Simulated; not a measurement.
# Residual resistivity of an alloy: Nb(100) with 4 layers of random Nb-Au, 2x2, part 2 of 2

Wanted: resistance against the alloy's length, first Nb(100) with 4 layers of random Nb-Au, 2x2.

unnamed code; plane-wave DFT, PBE, PAW files; ballistic transport by layer matching (Landauer), zero bias; PAW set soft_1.

So far. Step 3 (With 8 alloy layers): Over the solved energies the transmission per spin lies between 1.68 and 1.80, out of 11.0 channels of the lead on average (up to 11.7).

## Step 4: With 12 alloy layers

In 12 layers a share of 0.75 of the sites is given to Au at random. A fresh draw is used; the growth of the resistance with length is what counts.

h

System of this step: Nb(100) with 12 layers of random Nb-Au, 2x2. The cell holds 88 atoms: 52 Nb and 36 Au. Cell: a = 6.613 Å, b = 6.613 Å, c = 36.369 Å, α = 90.0°, β = 90.0°, γ = 90.0°. It derives from Nb. Regions: lead, 40 atoms (40 Nb); scattering region, 48 atoms (36 Au and 12 Nb). The structure is stacked along c, and the current runs across the ab planes.

File input.yaml:

```yaml
crystal:
  lattice:
    - [6.6126, 0.0, 0.0]
    - [0.0, 6.6126, 0.0]
    - [0.0, 0.0, 36.3693]
  atoms:
    - { symbol: Nb, position: [0.0, 0.0, 0.0227272727] }
    - { symbol: Nb, position: [0.0, 0.5, 0.0227272727] }
    - { symbol: Nb, position: [0.5, 0.0, 0.0227272727] }
    - { symbol: Nb, position: [0.5, 0.5, 0.0227272727] }
    - { symbol: Nb, position: [0.25, 0.25, 0.0681818182] }
    - { symbol: Nb, position: [0.25, 0.75, 0.0681818182] }
    - { symbol: Nb, position: [0.75, 0.25, 0.0681818182] }
    - { symbol: Nb, position: [0.75, 0.75, 0.0681818182] }
    - { symbol: Nb, position: [0.0, 0.0, 0.1136363636] }
    - { symbol: Nb, position: [0.0, 0.5, 0.1136363636] }
    - { symbol: Nb, position: [0.5, 0.0, 0.1136363636] }
    - { symbol: Nb, position: [0.5, 0.5, 0.1136363636] }
    - { symbol: Nb, position: [0.25, 0.25, 0.1590909091] }
    - { symbol: Nb, position: [0.25, 0.75, 0.1590909091] }
    - { symbol: Nb, position: [0.75, 0.25, 0.1590909091] }
    - { symbol: Nb, position: [0.75, 0.75, 0.1590909091] }
    - { symbol: Nb, position: [0.0, 0.0, 0.2045454545] }
    - { symbol: Nb, position: [0.0, 0.5, 0.2045454545] }
    - { symbol: Nb, position: [0.5, 0.0, 0.2045454545] }
    - { symbol: Nb, position: [0.5, 0.5, 0.2045454545] }
    - { symbol: Au, position: [0.25, 0.25, 0.25] }
    - { symbol: Au, position: [0.25, 0.75, 0.25] }
    - { symbol: Au, position: [0.75, 0.25, 0.25] }
    - { symbol: Au, position: [0.75, 0.75, 0.25] }
    - { symbol: Au, position: [0.0, 0.0, 0.2954545455] }
    - { symbol: Au, position: [0.0, 0.5, 0.2954545455] }
    - { symbol: Nb, position: [0.5, 0.0, 0.2954545455] }
    - { symbol: Au, position: [0.5, 0.5, 0.2954545455] }
    - { symbol: Au, position: [0.25, 0.25, 0.3409090909] }
    - { symbol: Au, position: [0.25, 0.75, 0.3409090909] }
    - { symbol: Au, position: [0.75, 0.25, 0.3409090909] }
    - { symbol: Au, position: [0.75, 0.75, 0.3409090909] }
    - { symbol: Au, position: [0.0, 0.0, 0.3863636364] }
    - { symbol: Nb, position: [0.0, 0.5, 0.3863636364] }
    - { symbol: Au, position: [0.5, 0.0, 0.3863636364] }
    - { symbol: Au, position: [0.5, 0.5, 0.3863636364] }
    - { symbol: Au, position: [0.25, 0.25, 0.4318181818] }
    - { symbol: Au, position: [0.25, 0.75, 0.4318181818] }
    - { symbol: Au, position: [0.75, 0.25, 0.4318181818] }
    - { symbol: Au, position: [0.75, 0.75, 0.4318181818] }
    - { symbol: Au, position: [0.0, 0.0, 0.4772727273] }
    - { symbol: Au, position: [0.0, 0.5, 0.4772727273] }
    - { symbol: Au, position: [0.5, 0.0, 0.4772727273] }
    - { symbol: Nb, position: [0.5, 0.5, 0.4772727273] }
    - { symbol: Nb, position: [0.25, 0.25, 0.5227272727] }
    - { symbol: Au, position: [0.25, 0.75, 0.5227272727] }
    - { symbol: Nb, position: [0.75, 0.25, 0.5227272727] }
    - { symbol: Nb, position: [0.75, 0.75, 0.5227272727] }
    - { symbol: Au, position: [0.0, 0.0, 0.5681818182] }
    - { symbol: Au, position: [0.0, 0.5, 0.5681818182] }
    - { symbol: Au, position: [0.5, 0.0, 0.5681818182] }
    - { symbol: Au, position: [0.5, 0.5, 0.5681818182] }
    - { symbol: Au, position: [0.25, 0.25, 0.6136363636] }
    - { symbol: Au, position: [0.25, 0.75, 0.6136363636] }
    - { symbol: Au, position: [0.75, 0.25, 0.6136363636] }
    - { symbol: Au, position: [0.75, 0.75, 0.6136363636] }
    - { symbol: Nb, position: [0.0, 0.0, 0.6590909091] }
    - { symbol: Nb, position: [0.0, 0.5, 0.6590909091] }
    - { symbol: Au, position: [0.5, 0.0, 0.6590909091] }
    - { symbol: Nb, position: [0.5, 0.5, 0.6590909091] }
    - { symbol: Au, position: [0.25, 0.25, 0.7045454545] }
    - { symbol: Nb, position: [0.25, 0.75, 0.7045454545] }
    - { symbol: Au, position: [0.75, 0.25, 0.7045454545] }
    - { symbol: Au, position: [0.75, 0.75, 0.7045454545] }
    - { symbol: Nb, position: [0.0, 0.0, 0.75] }
    - { symbol: Au, position: [0.0, 0.5, 0.75] }
    - { symbol: Nb, position: [0.5, 0.0, 0.75] }
    - { symbol: Au, position: [0.5, 0.5, 0.75] }
    - { symbol: Nb, position: [0.25, 0.25, 0.7954545455] }
    - { symbol: Nb, position: [0.25, 0.75, 0.7954545455] }
    - { symbol: Nb, position: [0.75, 0.25, 0.7954545455] }
    - { symbol: Nb, position: [0.75, 0.75, 0.7954545455] }
    - { symbol: Nb, position: [0.0, 0.0, 0.8409090909] }
    - { symbol: Nb, position: [0.0, 0.5, 0.8409090909] }
    - { symbol: Nb, position: [0.5, 0.0, 0.8409090909] }
    - { symbol: Nb, position: [0.5, 0.5, 0.8409090909] }
    - { symbol: Nb, position: [0.25, 0.25, 0.8863636364] }
    - { symbol: Nb, position: [0.25, 0.75, 0.8863636364] }
    - { symbol: Nb, position: [0.75, 0.25, 0.8863636364] }
    - { symbol: Nb, position: [0.75, 0.75, 0.8863636364] }
    - { symbol: Nb, position: [0.0, 0.0, 0.9318181818] }
    - { symbol: Nb, position: [0.0, 0.5, 0.9318181818] }
    - { symbol: Nb, position: [0.5, 0.0, 0.9318181818] }
    - { symbol: Nb, position: [0.5, 0.5, 0.9318181818] }
    - { symbol: Nb, position: [0.25, 0.25, 0.9772727273] }
    - { symbol: Nb, position: [0.25, 0.75, 0.9772727273] }
    - { symbol: Nb, position: [0.75, 0.25, 0.9772727273] }
    - { symbol: Nb, position: [0.75, 0.75, 0.9772727273] }
kpoints:
  mp_grid: { grid: [4, 4, 1] }
hamiltonian:
  xc: pbe
  pseudopotentials: { kind: paw, paw: { folder: soft_1 } }
scf:
  occupations: { method: fermi_dirac, width: 0.1 }
output:
  transmission: { leads: [[0, 4]], kmesh: [8, 8], e_range: [-0.05, 0.05], de: 0.05 }
  write_potential: true
  write_density: true
  volumetric_format: npy
```

Started as:

```sh
dft run input.yaml --threads 4 --pin off --max-ram 15360MiB --backend cpu --events-out ev --progress --plain --runs-dir out
```

Numbers of over 12 decimals in the logs are rounded to 6 here.

What it wrote:

```text
[...]
Crystal: 88 atoms, lattice volume = 1590.301 Å³
Basis set: ecut = 420 eV, 31009 PW (Γ)
Bands: 816, of which v1, the nominal top of the filled ones, is band 680 counted from 1 (679 counted from 0)
Symmetry: 1 space group operations
[...]
k-points: 10 of 16 (time reversal used)
[...]
SCF iter   1: F=—  HF=-710753.915889 eV  |F-HF|=—  |Δ(HF+E_count)|=         —  Δρ=4.14e-1  dr2=9.57e4  ethr=3.10e-3  ⟨swp⟩=5.0  Hψ=27098  notcnv=0
[...]
SCF iter  15: F=-710165.348551 eV  HF=-710165.348551 eV  |F-HF|=1.56e-8  |Δ(HF+E_count)|=   1.42e-8  Δρ=5.08e-7  dr2=1.70e-8  ethr=7.35e-12  ⟨swp⟩=11.0  Hψ=29480  notcnv=0
SCF 1 converged in 15 iterations: F = -710165.348551 eV  dr2 = 1.70e-8
[...]
transmission: 222 of 2210 steps passed
transmission: 444 of 2210 steps passed
[...]
transmission: 2210 of 2210 steps passed
SCF converged after 15 iterations
Free energy (F): -710165.348551 eV
[...]
Internal energy: -710162.444786 eV  (E = F + TS)
E sigma→0 (E₀):  -710163.896668 eV
Entropy (-TS):   -2.903765 eV (-32.997 meV/atom)
Fermi energy:    18.542901 eV
[...]
--- Band table (eV; the first three rows and the last of 10) ---
  k-point 0: bands = [... 676 lower, 18.7552, 18.7603, 18.7775, 18.7834, 18.8042, 18.8193, 18.8380, 18.8709, ... 132 higher]
  k-point 1: bands = [... 676 lower, 18.5925, 18.6019, 18.6159, 18.6393, 18.6683, 18.6860, 18.6903, 18.7322, ... 132 higher]
  k-point 2: bands = [... 676 lower, 18.4501, 18.4743, 18.4829, 18.4920, 18.5161, 18.5228, 18.5421, 18.5736, ... 132 higher]
  k-point 9: bands = [... 676 lower, 18.1280, 18.1405, 18.1897, 18.2034, 18.2243, 18.2889, 18.3548, 18.4342, ... 132 higher]
--- Transmission ---
  basis      : 385 plane waves across, 65 finite elements along
  points     : 34, standing for a mesh of 8 x 8
[...]
channels       : 1.085938e1 a spin
[...]
junction   : crystal 0 to crystal 0, 0.70 to 35.41 Å
    transmission   : 1.443323e0 a spin
[...]
```

Wall time 41 min (4 threads of Arm Neoverse V2, shared host); peak memory 10 GiB; 2.5 h of CPU time.

Numbers from this step:

```
free energy                                   : -710165.3486 eV
energy at zero smearing                       : -710163.8967 eV
Fermi energy                                  : 18.54 eV
transmission per spin nearest the Fermi level : 1.443
step of the lead's potential                  : 12.6 meV
```

Per spin. The transmission, zone mean by energy, zero at the Fermi level:

| energy (eV) | transmission, zone mean |
| --- | --- |
| -0.0500 | 1.46 |
| 0.0000 | 1.44 |
| 0.0500 | 1.37 |

Over the solved energies the transmission per spin lies between 1.37 and 1.46, out of 11.0 channels of the lead on average (up to 11.7).

## Step 5: Resistance against length

s

This step: plane-wave DFT, PBE, PAW files; ballistic transport by layer matching (Landauer), zero bias; residual resistivity from the slope of the area resistance, atoms on the host's lattice; PAW set soft_1.

Numbers from this step:

```yaml
resistivity: 162.0 µΩ cm
intercept: 0.3481 fΩ m²
scatter_about_the_fit: 0.1612 fΩ m²
```

Resistance, by row:

```csv
run,length (Å),T,channels N,RA (fΩ m²)
n4,6.613,3.098,10.92,1.305
n8,13.23,1.746,10.96,2.718
n12,19.84,1.424,10.96,3.447
```

The area resistance by length of the alloy:

```
length of the alloy (Å)  area resistance (fΩ m²)
                   6.61                     1.31
                  13.23                     2.72
                  19.84                     3.45
```

The area resistance goes from 1.3 to 3.4 fΩ m² between 6.6 and 19.8 Å, a slope of 162 µΩ cm.

By hand from the end points: (3.447 − 1.305) fΩ m² / (19.84 − 6.61) Å = 162 µΩ cm, since 1 fΩ m² per Å is 1000 µΩ cm.

## Step 6: What came out

```yaml
resistivity_from_the_slope: 162 µΩ cm
area_resistance_over_6p61_a: 1.31 fΩ m²
area_resistance_over_13p2_a: 2.72 fΩ m²
area_resistance_over_19p8_a: 3.45 fΩ m²
```

The slope gives 162 µΩ cm. The points scatter by 0.16 fΩ m² about the line, with one random draw a length in a 2x2 cell, so the slope is a rough value. Read with a model of isotropic scattering on a spherical Fermi surface and the lead's 1.9×10¹⁵ S/m², this slope means a mean free path near 2.4 Å (a rough figure, since the alloy's own channel count differs); over these lengths the model's slope is within 3 % of its bulk resistivity, though a free path of a few ångströms strains the picture. The atoms sit on the host's lattice, so scattering by size misfit is left out. With 75 % of Au, whose own structure is another, this is a hypothetical phase. Spin-orbit coupling is left out, which matters for Au.

[Logs are printed without paths, hosts, clocks, repeated set-up lines and the standing remarks that a program may print on its own settings, such as how far it seeks lower states.]

[Hosts, paths, dates, database ids (printed as entryN), source tags and the programs' standing remarks are cut or masked in the printed files.]
